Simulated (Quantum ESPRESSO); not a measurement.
# Energy and gap at +3 % biaxial strain: 1T-SbSeBr, 1 layer

**Set-up.** Quantum ESPRESSO 7.5 driven by ASE, PBE, GBRV ultrasoft, ESM (bc1); atomic heights clamped; cell area 14.402 Å² at zero strain.

| strain (%) | energy (meV a cell) | gap on the mesh (eV) |
| --- | --- | --- |
| −3 | 62.34 | 1.259 |
| −1.5 | 15.58 | 1.239 |
| 0 | 0.00 | 1.218 |
| +1.5 | 12.35 | 1.195 |

To predict: What are energy and gap at +3 %, and how stiff is the sheet?

By hand: About zero, E'' = (15.58 + 12.35 − 2 × 0.00)/1.5² = 12.41 meV per %² and E' = (12.35 − 15.58)/3 = −1.08 meV per %. With E = A K ε², where K = (C11 + C22)/2 + C12 (C11 + C12 for a hexagonal sheet), K = 12.41 × 10/(2 × 14.402) × 16.02 = 69 N/m. The parabola gives E(+3 %) = 0.00 + 3 × (−1.08) + 4.5 × 12.41 = 52.6 meV. Continuing the last slope, the gap is 2 × 1.195 − 1.218 = 1.172 eV.

What the calculation gave: E = 49.7 meV and the gap 1.171 eV. The parabola misses by +3.0 meV, too high, since bonds soften under tension. The gap's line misses by +0.001 eV.

Caveats: Clamped heights stiffen sheets with several planes. Semilocal gap, no spin-orbit coupling.

Cost of the run (Quantum ESPRESSO, whole script of 5 runs, PBE, SbSeBr, k-mesh 12×12×1, cutoff 40 Ry): 2 min of wall time on 4 MPI ranks of Arm Neoverse V2, shared host.
